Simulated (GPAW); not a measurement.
**wurtzite (GaN)₁₋ₓ(InN)ₓ at x = 0: the N K absorption edge**

Aim: the N K edge in wurtzite (GaN)₁₋ₓ(InN)ₓ at x = 0, one member of a composition series.

Calculated with GPAW 26.7.0; X-ray absorption from dipole matrix elements to empty bands, plane-wave PAW PBE.

Report form: the programs' logs are mostly left out.

## (1) Set-up

The structure is hexagonal, space group P6_3mc (No. 186). Conventional cell: a = 3.189 Å, b = 3.189 Å, c = 5.185 Å, α = 90.00°, β = 90.00°, γ = 120.00°. Nearest to Ga lie 4 N at 1.95 Å. N has 4 Ga at 1.95 Å nearest. 16-atom wurtzite cell, 0 of 8 Ga sites taken by In at random, lattice constants typed for the ends and interpolated (Vegard). Farther neighbours and most contacts between anions are not listed.

Structure file:

```xyz
16
Lattice="6.3780 0.0000 0.0000 0.0000 5.5235 0.0000 0.0000 0.0000 5.1850" Properties=species:S:1:pos:R:3 pbc="T T T"
Ga    0.0000    0.0000    0.0000
N     0.0000    1.8412    0.6425
Ga    0.0000    1.8412    2.5925
N     0.0000    0.0000    3.2350
Ga    1.5945    2.7618    0.0000
N     1.5945    4.6029    0.6425
Ga    1.5945    4.6029    2.5925
N     1.5945    2.7618    3.2350
Ga    3.1890    0.0000    0.0000
N     3.1890    1.8412    0.6425
Ga    3.1890    1.8412    2.5925
N     3.1890    0.0000    3.2350
Ga    4.7835    2.7618    0.0000
N     4.7835    4.6029    0.6425
Ga    4.7835    4.6029    2.5925
N     4.7835    2.7618    3.2350
```

## (2) Relaxation

Bond lengths around the absorber set the edge shape, so the atoms are relaxed before any spectrum.

relax.py reads:

```python
import numpy as np
from ase import Atoms
from ase.parallel import parprint, paropen
from gpaw import GPAW, PW, FermiDirac, Mixer, MixerDif, setup_paths
from ase.optimize import BFGS

atoms = Atoms('GaNGaNGaNGaNGaNGaNGaNGaN',
    cell=[[6.378, 0, 0],
     [0, 5.52351, 0],
     [0, 0, 5.185]],
    scaled_positions=[[0, 0, 0],
     [0, 0.333333, 0.123907],
     [0, 0.333333, 0.5],
     [0, 0, 0.623907],
     [0.25, 0.5, 0],
     [0.25, 0.833333, 0.123907],
     [0.25, 0.833333, 0.5],
     [0.25, 0.5, 0.623907],
     [0.5, 0, 0],
     [0.5, 0.333333, 0.123907],
     [0.5, 0.333333, 0.5],
     [0.5, 0, 0.623907],
     [0.75, 0.5, 0],
     [0.75, 0.833333, 0.123907],
     [0.75, 0.833333, 0.5],
     [0.75, 0.5, 0.623907]],
    pbc=True)
atoms.calc = GPAW(legacy_gpaw=True, mode=PW(500, force_complex_dtype=True), xc='PBE', setups={},
    kpts={'size': (3, 3, 3), 'gamma': True}, occupations=FermiDirac(0.08),
    charge=0, mixer=Mixer(0.1, 5, 50), maxiter=150,
    convergence={'density': 0.0001, 'eigenstates': 1e-6}, txt='relax.txt')
steps = []
opt = BFGS(atoms, logfile='-')
opt.attach(lambda: steps.append([atoms.get_potential_energy(), float(np.linalg.norm(atoms.get_forces(), axis=1).max())]))
done = opt.run(fmax=0.05, steps=30)
out = dict(done=bool(done), steps=steps, frac=atoms.get_scaled_positions().tolist())
import json
with paropen('out.json', 'w') as f:
    json.dump(out, f)
```

Command:

```console
OMP_NUM_THREADS=1 mpirun -n 4 gpaw python relax.py
```

Run time: 46 s. Hardware: 4 MPI ranks of Intel Xeon Platinum 8259CL at 2.50GHz (Skylake/Cascade Lake), shared host; peak memory 0.24 GiB.

In 3 steps the energy fell by 1 meV (energies extrapolated to zero smearing) and the largest force to 0.009 eV/Å. No atom moved by more than 0.005 Å.

## (3) Ground state of the crystal

A plain self-consistent run shows whether there is a gap, which decides the set-up of the core-hole run.

scf.py reads:

```python
import numpy as np
from ase import Atoms
from ase.parallel import parprint, paropen
from gpaw import GPAW, PW, FermiDirac, Mixer, MixerDif, setup_paths
from gpaw.test import gen
setup_paths.insert(0, '.')
gen('N', name='nch1s', xcname='PBE', corehole=(1, 0, 0), write_xml=True)
from gpaw.mpi import world
world.barrier()

atoms = Atoms('GaNGaNGaNGaNGaNGaNGaNGaN',
    cell=[[6.378, 0, 0],
     [0, 5.52351, 0],
     [0, 0, 5.185]],
    scaled_positions=[[0, 0.9999918, 0.0004548],
     [0, 0.3332985, 0.1231778],
     [0, 0.3333411, 0.5004343],
     [0, 0.0000345, 0.6235841],
     [0.2500049, 0.5000011, 0.0004471],
     [0.2500413, 0.8332989, 0.1231757],
     [0.2500051, 0.8333319, 0.5004269],
     [0.2500416, 0.5000342, 0.6235801],
     [0.5, 0.0000108, 0.00044],
     [0.5, 0.3332992, 0.1231772],
     [0.5, 0.3333222, 0.50042],
     [0.5, 0.0000339, 0.6235804],
     [0.7499951, 0.5000011, 0.0004471],
     [0.7499587, 0.8332989, 0.1231757],
     [0.7499949, 0.8333319, 0.5004269],
     [0.7499584, 0.5000342, 0.6235801]],
    pbc=True)
atoms.calc = calc = GPAW(legacy_gpaw=True, mode=PW(500, force_complex_dtype=True), xc='PBE', setups={1: 'nch1s'},
    kpts={'size': (4, 5, 5), 'gamma': True}, occupations=FermiDirac(0.05),
    charge=0, mixer=Mixer(0.1, 5, 50), maxiter=150,
    convergence={'density': 0.0001, 'eigenstates': 1e-6}, txt='scf.txt')
energy = atoms.get_potential_energy() + calc.get_reference_energy()
ef = calc.get_fermi_level()
out = dict(energy=energy, fermi=ef, forces=atoms.get_forces().tolist())
parprint(f'all-electron energy {energy:.4f} eV, Fermi level {ef:.4f} eV')
ev = np.array([[calc.get_eigenvalues(k, s) for k in range(len(calc.get_ibz_k_points()))] for s in range(calc.get_number_of_spins())])
out['homo'], out['lumo'], out['counts'] = ev[ev < ef].max(), ev[ev > ef].min(), sorted(set((ev < ef).sum((0, 2)).tolist()))
out['filled'] = (ev[:, 0] < ef).sum(1).tolist()
import json
with paropen('out.json', 'w') as f:
    json.dump(out, f)
```

Command:

```console
OMP_NUM_THREADS=1 mpirun -n 4 gpaw python scf.py
```

Run time: 62 s. Hardware: 4 MPI ranks; peak memory 0.31 GiB.

The mesh shows a gap of 1.90 eV. The excited electron is kept all the same, so that all members of the series, with or without a gap, are treated alike.

## (4) Cell without a hole, the energy reference

The photon energy needs a difference of total energies, so the cell and mesh of the coming hole run are first run without a hole.

scf.py, as its differences from that of step 3:

```diff
@@ -32,3 +32,3 @@
 atoms.calc = calc = GPAW(legacy_gpaw=True, mode=PW(500, force_complex_dtype=True), xc='PBE', setups={1: 'nch1s'},
-    kpts={'size': (4, 5, 5), 'gamma': True}, occupations=FermiDirac(0.05),
+    kpts={'size': (3, 3, 3), 'gamma': True}, occupations=FermiDirac(0.02),
     charge=0, mixer=Mixer(0.1, 5, 50), maxiter=150,
```

It took 27 s on 4 MPI ranks; peak memory 0.24 GiB.

Reference energy: -435023.126 eV with the cores included.

## (5) Spectrum with XCH, N atom 2

The holes are 5.2 Å apart. In GPAW the data set carries the hole's charge, so charge=0 means a charged cell and charge=-1 a neutral one. The excited electron is kept in the cell, where it fills the lowest empty states and screens the hole. After the field has converged, empty bands are computed with the density fixed and the dipole matrix elements are summed.

The absorber has 3 Ga at 1.95 Å and 1 Ga at 1.96 Å (tetrahedral).

xas.py reads:

```python
import numpy as np
from ase import Atoms
from ase.parallel import parprint, paropen
from gpaw import GPAW, PW, FermiDirac, Mixer, MixerDif, setup_paths
from gpaw.test import gen
setup_paths.insert(0, '.')
gen('N', name='fch1s', xcname='PBE', corehole=(1, 0, 1), write_xml=True)
from gpaw.mpi import world
world.barrier()

atoms = Atoms('GaNGaNGaNGaNGaNGaNGaNGaN',
    cell=[[6.378, 0, 0],
     [0, 5.52351, 0],
     [0, 0, 5.185]],
    scaled_positions=[[0, 0.9999918, 0.0004548],
     [0, 0.3332985, 0.1231778],
     [0, 0.3333411, 0.5004343],
     [0, 0.0000345, 0.6235841],
     [0.2500049, 0.5000011, 0.0004471],
     [0.2500413, 0.8332989, 0.1231757],
     [0.2500051, 0.8333319, 0.5004269],
     [0.2500416, 0.5000342, 0.6235801],
     [0.5, 0.0000108, 0.00044],
     [0.5, 0.3332992, 0.1231772],
     [0.5, 0.3333222, 0.50042],
     [0.5, 0.0000339, 0.6235804],
     [0.7499951, 0.5000011, 0.0004471],
     [0.7499587, 0.8332989, 0.1231757],
     [0.7499949, 0.8333319, 0.5004269],
     [0.7499584, 0.5000342, 0.6235801]],
    pbc=True)
atoms.calc = calc = GPAW(legacy_gpaw=True, mode=PW(500, force_complex_dtype=True), xc='PBE', setups={1: 'fch1s'},
    kpts={'size': (3, 3, 3), 'gamma': True}, occupations=FermiDirac(0.04),
    charge=-1, mixer=Mixer(0.1, 5, 50), maxiter=150,
    convergence={'density': 0.0001, 'eigenstates': 1e-6}, txt='scf.txt')
energy = atoms.get_potential_energy() + calc.get_reference_energy()
ef = calc.get_fermi_level()
out = dict(energy=energy, fermi=ef, forces=atoms.get_forces().tolist())
parprint(f'all-electron energy {energy:.4f} eV, Fermi level {ef:.4f} eV')
ev = np.array([[calc.get_eigenvalues(k, s) for k in range(len(calc.get_ibz_k_points()))] for s in range(calc.get_number_of_spins())])
out['homo'], out['lumo'], out['counts'] = ev[ev < ef].max(), ev[ev > ef].min(), sorted(set((ev < ef).sum((0, 2)).tolist()))
out['filled'] = (ev[:, 0] < ef).sum(1).tolist()

from ase.units import Ha
from gpaw.xas import dipole_matrix_elements
nb = int(calc.get_number_of_electrons() / 2) + 95
top, nb = nb, nb + 8 + nb // 12
nscf = calc.fixed_density(kpts={'size': (4, 4, 4), 'gamma': True}, nbands=nb,
    convergence={'bands': top, 'eigenstates': 5e-3}, maxiter=60, txt='nscf.txt')
cell = atoms.cell.array
ops = [cell.T @ U.T @ np.linalg.inv(cell.T) for U in nscf.wfs.kd.symmetry.op_scc]
filled = [32]  # bands filled in the ground state, by spin
E = np.arange(-6, 30, 0.1)
fwhm = np.interp(E, [4, 25], [0.9, 3.5])
Y, X, zero, highest = 0, 0, 1e9, 1e9
for spin in range(nscf.get_number_of_spins()):
    wfs = nscf.wfs
    mine = wfs.bd.get_slice()  # this rank's bands
    A = dipole_matrix_elements(wfs.setups[1])
    eps = np.zeros((wfs.kd.nibzkpts, nb))
    d = np.zeros((3, A.shape[1], wfs.kd.nibzkpts, nb), complex)
    for kpt in wfs.kpt_u:
        if kpt.s == spin and 1 in kpt.P_ani:
            eps[kpt.k, mine] = kpt.eps_n * Ha
            d[:, :, kpt.k, mine] = (kpt.weight * wfs.nspins / 2) ** 0.5 * np.inner(A, kpt.P_ani[1])
    world.sum(eps)
    world.sum(d)
    T = np.einsum('amkn,bmkn->abkn', d, d.conj()).real
    T = sum(np.einsum('ai,ijkn,bj->abkn', R, T, R) for R in ops) / len(ops)
    empty = np.ones_like(eps, bool) & (np.arange(nb) >= filled[spin])
    zero, highest = min(zero, eps[empty].min()), min(highest, eps[:, top - 1].min())
    lines = [(eps, T, empty)] if spin == 0 else lines + [(eps, T, empty)]
for eps, T, empty in lines:
    f = np.einsum('aakn->akn', T).reshape(3, -1)
    x = eps.ravel() - zero
    w = np.interp(x, E, fwhm) / 2.35482
    g = np.exp(-0.5 * ((E[:, None] - x) / w) ** 2) / (w * (2 * np.pi) ** 0.5)
    Y = Y + (f * empty.ravel()) @ g.T
    X = X + (f * ~empty.ravel()) @ g.T
out.update(E=E.round(2).tolist(), xas=Y.tolist(), xes=X.tolist(), zero=zero, valid=highest - zero, nk=len(eps), nb=nb)
for i in range(0, len(E), 10):
    parprint(f'{E[i]:7.2f}', *(f'{v:10.3e}' for v in Y[:, i]))
import json
with paropen('out.json', 'w') as f:
    json.dump(out, f)
```

Command:

```console
OMP_NUM_THREADS=1 mpirun -n 4 gpaw python xas.py
```

Wall time 96 s (4 MPI ranks); peak memory 0.4 GiB.

The N K spectrum, N atom 2, excited-electron core hole (neutral cell) (energy from the bottom of the conduction band, which holds the excited electron; intensity scaled to a mean of 1 over the first 20 eV; polarised curves are means over the symmetry-equivalent atoms):

| E (eV) | isotropic | ε ⊥ c | ε ∥ c |
| --- | --- | --- | --- |
| -2.0 | 0.00 | 0.00 | 0.00 |
| -1.5 | 0.00 | 0.00 | 0.00 |
| -1.0 | 0.00 | 0.00 | 0.00 |
| -0.5 | 0.00 | 0.00 | 0.00 |
| 0.0 | 0.00 | 0.00 | 0.00 |
| 0.5 | 0.02 | 0.03 | 0.01 |
| 1.0 | 0.07 | 0.08 | 0.05 |
| 1.5 | 0.17 | 0.18 | 0.14 |
| 2.0 | 0.35 | 0.37 | 0.31 |
| 2.5 | 0.88 | 0.91 | 0.84 |
| 3.0 | 1.68 | 1.55 | 1.94 |
| 3.5 | 2.12 | 1.96 | 2.46 |
| 4.0 | 2.41 | 2.24 | 2.75 |
| 4.5 | 2.44 | 2.44 | 2.44 |
| 5.0 | 2.89 | 3.16 | 2.34 |
| 5.5 | 3.24 | 3.60 | 2.52 |
| 6.0 | 2.66 | 2.85 | 2.27 |
| 6.5 | 1.95 | 1.95 | 1.95 |
| 7.0 | 1.46 | 1.32 | 1.75 |
| 7.5 | 1.37 | 1.11 | 1.91 |
| 8.0 | 1.35 | 1.08 | 1.91 |
| 8.5 | 1.09 | 0.93 | 1.42 |
| 9.0 | 0.83 | 0.80 | 0.89 |
| 9.5 | 0.74 | 0.82 | 0.60 |
| 10.0 | 0.78 | 0.94 | 0.47 |
| 10.5 | 0.84 | 1.04 | 0.42 |
| 11.0 | 0.86 | 1.07 | 0.43 |
| 11.5 | 0.82 | 0.99 | 0.48 |
| 12.0 | 0.73 | 0.82 | 0.55 |
| 12.5 | 0.62 | 0.62 | 0.62 |
| 13.0 | 0.51 | 0.45 | 0.64 |
| 13.5 | 0.43 | 0.34 | 0.60 |
| 14.0 | 0.36 | 0.27 | 0.53 |
| 14.5 | 0.33 | 0.26 | 0.48 |
| 15.0 | 0.35 | 0.28 | 0.47 |
| 15.5 | 0.39 | 0.34 | 0.49 |
| 16.0 | 0.44 | 0.40 | 0.52 |
| 16.5 | 0.48 | 0.44 | 0.55 |
| 17.0 | 0.51 | 0.47 | 0.59 |
| 17.5 | 0.54 | 0.49 | 0.64 |
| 18.0 | 0.59 | 0.54 | 0.70 |
| 18.5 | 0.66 | 0.61 | 0.74 |
| 19.0 | 0.72 | 0.70 | 0.77 |
| 19.5 | 0.78 | 0.78 | 0.78 |
| 20.0 | 0.83 | 0.86 | 0.77 |
| 20.5 | 0.89 | 0.94 | 0.78 |
| 21.0 | 0.95 | 1.02 | 0.81 |
| 21.5 | 1.00 | 1.07 | 0.86 |
| 22.0 | 1.03 | 1.09 | 0.92 |
| 22.5 | 1.02 | 1.05 | 0.96 |
| 23.0 | 0.97 | 0.98 | 0.96 |
| 23.5 | 0.90 | 0.88 | 0.94 |
| 24.0 | 0.82 | 0.78 | 0.90 |
| 24.5 | 0.75 | 0.70 | 0.85 |

Main maxima below 24 eV (height): 5.4 eV (3.25), 11.0 eV (0.86) and 22.1 eV (1.03). A K edge sees empty p states on the absorber.

The total-energy difference is 406.57 eV. One term is added: -7.82 eV, since the hole is spin-paired here and a spin-polarised one costs that much less in the free atom (computed apart). The photon energy is then 398.75 eV. The functional leaves an error of a few eV in such absolute values.

## (6) Cell without a hole, the energy reference

The absorbing element, whose data set is made anew, changes for the next run, so it gets a reference energy of its own.

scf.py, as its differences from that of step 4:

```diff
@@ -6,3 +6,3 @@
 setup_paths.insert(0, '.')
-gen('N', name='nch1s', xcname='PBE', corehole=(1, 0, 0), write_xml=True)
+gen('Ga', name='nch1s', xcname='PBE', corehole=(1, 0, 0), write_xml=True)
 from gpaw.mpi import world
@@ -31,3 +31,3 @@
     pbc=True)
-atoms.calc = calc = GPAW(legacy_gpaw=True, mode=PW(500, force_complex_dtype=True), xc='PBE', setups={1: 'nch1s'},
+atoms.calc = calc = GPAW(legacy_gpaw=True, mode=PW(500, force_complex_dtype=True), xc='PBE', setups={0: 'nch1s'},
     kpts={'size': (3, 3, 3), 'gamma': True}, occupations=FermiDirac(0.02),
```

Command:

```console
OMP_NUM_THREADS=1 mpirun -n 4 gpaw python scf.py
```

Wall time 24 s (4 MPI ranks); peak memory 0.24 GiB.

Reference energy: -435023.126 eV with the cores included.

## (7) Spectrum with XCH, Ga atom 1

The holes are 5.2 Å apart. The excited electron is kept in the cell, where it fills the lowest empty states and screens the hole. After the field has converged, empty bands are computed with the density fixed and the dipole matrix elements are summed.

The absorber has 4 N at 1.95 Å (tetrahedral).

xas.py, as its differences from that of step 5:

```diff
@@ -6,3 +6,3 @@
 setup_paths.insert(0, '.')
-gen('N', name='fch1s', xcname='PBE', corehole=(1, 0, 1), write_xml=True)
+gen('Ga', name='fch1s', xcname='PBE', corehole=(1, 0, 1), write_xml=True)
 from gpaw.mpi import world
@@ -31,3 +31,3 @@
     pbc=True)
-atoms.calc = calc = GPAW(legacy_gpaw=True, mode=PW(500, force_complex_dtype=True), xc='PBE', setups={1: 'fch1s'},
+atoms.calc = calc = GPAW(legacy_gpaw=True, mode=PW(500, force_complex_dtype=True), xc='PBE', setups={0: 'fch1s'},
     kpts={'size': (3, 3, 3), 'gamma': True}, occupations=FermiDirac(0.04),
@@ -53,3 +53,3 @@
 E = np.arange(-6, 30, 0.1)
-fwhm = np.interp(E, [4, 25], [0.9, 3.5])
+fwhm = np.interp(E, [4, 25], [1.82, 3.5])
 Y, X, zero, highest = 0, 0, 1e9, 1e9
@@ -58,3 +58,3 @@
     mine = wfs.bd.get_slice()  # this rank's bands
-    A = dipole_matrix_elements(wfs.setups[1])
+    A = dipole_matrix_elements(wfs.setups[0])
     eps = np.zeros((wfs.kd.nibzkpts, nb))
@@ -62,5 +62,5 @@
     for kpt in wfs.kpt_u:
-        if kpt.s == spin and 1 in kpt.P_ani:
+        if kpt.s == spin and 0 in kpt.P_ani:
             eps[kpt.k, mine] = kpt.eps_n * Ha
-            d[:, :, kpt.k, mine] = (kpt.weight * wfs.nspins / 2) ** 0.5 * np.inner(A, kpt.P_ani[1])
+            d[:, :, kpt.k, mine] = (kpt.weight * wfs.nspins / 2) ** 0.5 * np.inner(A, kpt.P_ani[0])
     world.sum(eps)
```

Command:

```console
OMP_NUM_THREADS=1 mpirun -n 4 gpaw python xas.py
```

Elapsed: 95 s, on 4 MPI ranks; peak memory 0.41 GiB.

The Ga K spectrum, Ga atom 1, excited-electron core hole (neutral cell) (energy from the bottom of the conduction band, which holds the excited electron; intensity scaled to a mean of 1 over the first 20 eV; polarised curves are means over the symmetry-equivalent atoms):

| E (eV) | isotropic | ε ⊥ c | ε ∥ c |
| --- | --- | --- | --- |
| -2.0 | 0.00 | 0.00 | 0.00 |
| -1.5 | 0.00 | 0.00 | 0.00 |
| -1.0 | 0.00 | 0.00 | 0.00 |
| -0.5 | 0.00 | 0.00 | 0.00 |
| 0.0 | 0.00 | 0.00 | 0.00 |
| 0.5 | 0.02 | 0.02 | 0.02 |
| 1.0 | 0.06 | 0.06 | 0.07 |
| 1.5 | 0.18 | 0.18 | 0.18 |
| 2.0 | 0.41 | 0.42 | 0.39 |
| 2.5 | 0.73 | 0.75 | 0.69 |
| 3.0 | 1.02 | 1.04 | 0.97 |
| 3.5 | 1.15 | 1.16 | 1.12 |
| 4.0 | 1.13 | 1.11 | 1.16 |
| 4.5 | 1.06 | 0.98 | 1.23 |
| 5.0 | 1.07 | 0.91 | 1.39 |
| 5.5 | 1.18 | 0.96 | 1.61 |
| 6.0 | 1.34 | 1.10 | 1.80 |
| 6.5 | 1.53 | 1.34 | 1.90 |
| 7.0 | 1.76 | 1.69 | 1.90 |
| 7.5 | 1.98 | 2.10 | 1.76 |
| 8.0 | 2.07 | 2.36 | 1.49 |
| 8.5 | 1.93 | 2.32 | 1.16 |
| 9.0 | 1.66 | 2.03 | 0.92 |
| 9.5 | 1.39 | 1.66 | 0.85 |
| 10.0 | 1.21 | 1.35 | 0.92 |
| 10.5 | 1.12 | 1.15 | 1.07 |
| 11.0 | 1.08 | 1.02 | 1.19 |
| 11.5 | 1.02 | 0.92 | 1.21 |
| 12.0 | 0.92 | 0.81 | 1.14 |
| 12.5 | 0.81 | 0.71 | 1.02 |
| 13.0 | 0.71 | 0.61 | 0.89 |
| 13.5 | 0.63 | 0.55 | 0.79 |
| 14.0 | 0.59 | 0.51 | 0.74 |
| 14.5 | 0.59 | 0.51 | 0.74 |
| 15.0 | 0.62 | 0.54 | 0.78 |
| 15.5 | 0.69 | 0.60 | 0.86 |
| 16.0 | 0.76 | 0.67 | 0.94 |
| 16.5 | 0.83 | 0.73 | 1.02 |
| 17.0 | 0.90 | 0.81 | 1.09 |
| 17.5 | 0.97 | 0.89 | 1.13 |
| 18.0 | 1.02 | 0.97 | 1.13 |
| 18.5 | 1.06 | 1.05 | 1.08 |
| 19.0 | 1.06 | 1.10 | 0.99 |
| 19.5 | 1.04 | 1.12 | 0.89 |
| 20.0 | 1.00 | 1.10 | 0.79 |
| 20.5 | 0.95 | 1.07 | 0.73 |
| 21.0 | 0.91 | 1.02 | 0.70 |
| 21.5 | 0.88 | 0.98 | 0.69 |
| 22.0 | 0.85 | 0.93 | 0.68 |
| 22.5 | 0.82 | 0.88 | 0.69 |
| 23.0 | 0.79 | 0.83 | 0.69 |
| 23.5 | 0.77 | 0.79 | 0.72 |
| 24.0 | 0.76 | 0.76 | 0.77 |
| 24.5 | 0.77 | 0.74 | 0.83 |
| 25.0 | 0.79 | 0.73 | 0.89 |

Main maxima below 24 eV (height): 3.6 eV (1.16), 8.0 eV (2.07) and 18.8 eV (1.07). 

The energy difference (zero at 10403 eV) isn't read as a photon energy: for so heavy an absorber the terms left out (the hole's spin, the functional's error) amount to tens of eV or more.

## (8) Outcome

```yaml
absorber_and_edge: N K, atom 2 of the ground-state input (counted from 1)
surroundings: 3 Ga at 1.95 Å and 1 Ga at 1.96 Å (tetrahedral)
highest_intensity_below_16_ev: 5.4 eV above the zero, height 3.25
photon_energy_of_the_zero_with_the_added_terms: 398.8 eV (raw 406.6 eV; uncertain by a few eV)
```

In words: The N K edge of atom 2, with 3 Ga at 1.95 Å and 1 Ga at 1.96 Å (tetrahedral), has its highest intensity of the first 16 eV at 5.4 eV above the zero, near 404 eV in photon energy (uncertain by a few eV), 3.3 times the mean level of the first 20 eV (Gaussian full width 0.9 eV up to 4 eV, rising linearly to 3.5 eV at 25 eV). At the N K edge of atom 2 polarisation matters most near 5.4 eV, where the curves differ by 1.1 on this scale. The holes are only 5.2 Å apart, so the shape is probably not converged with cell size; no larger cell was run here. The mesh is coarse (0.30 Å⁻¹ between points), so small maxima may be mesh ripples.

[Logs are printed without paths, hosts, clocks, repeated set-up lines and the standing remarks that a program may print on its own settings, such as how far it seeks lower states.]

[Hosts, paths, dates, database ids (printed as entryN), source tags and the programs' standing remarks are cut or masked in the printed files.]

[Lists of maxima count a maximum above −3 eV only where it reaches 4 % of the highest in the window and stands out from its surroundings by 2 % of it (1.5 % where it reaches 55 %); shoulders and weaker maxima are passed over, and of the rest the first, up to two pre-edge ones and the few strongest are named.]
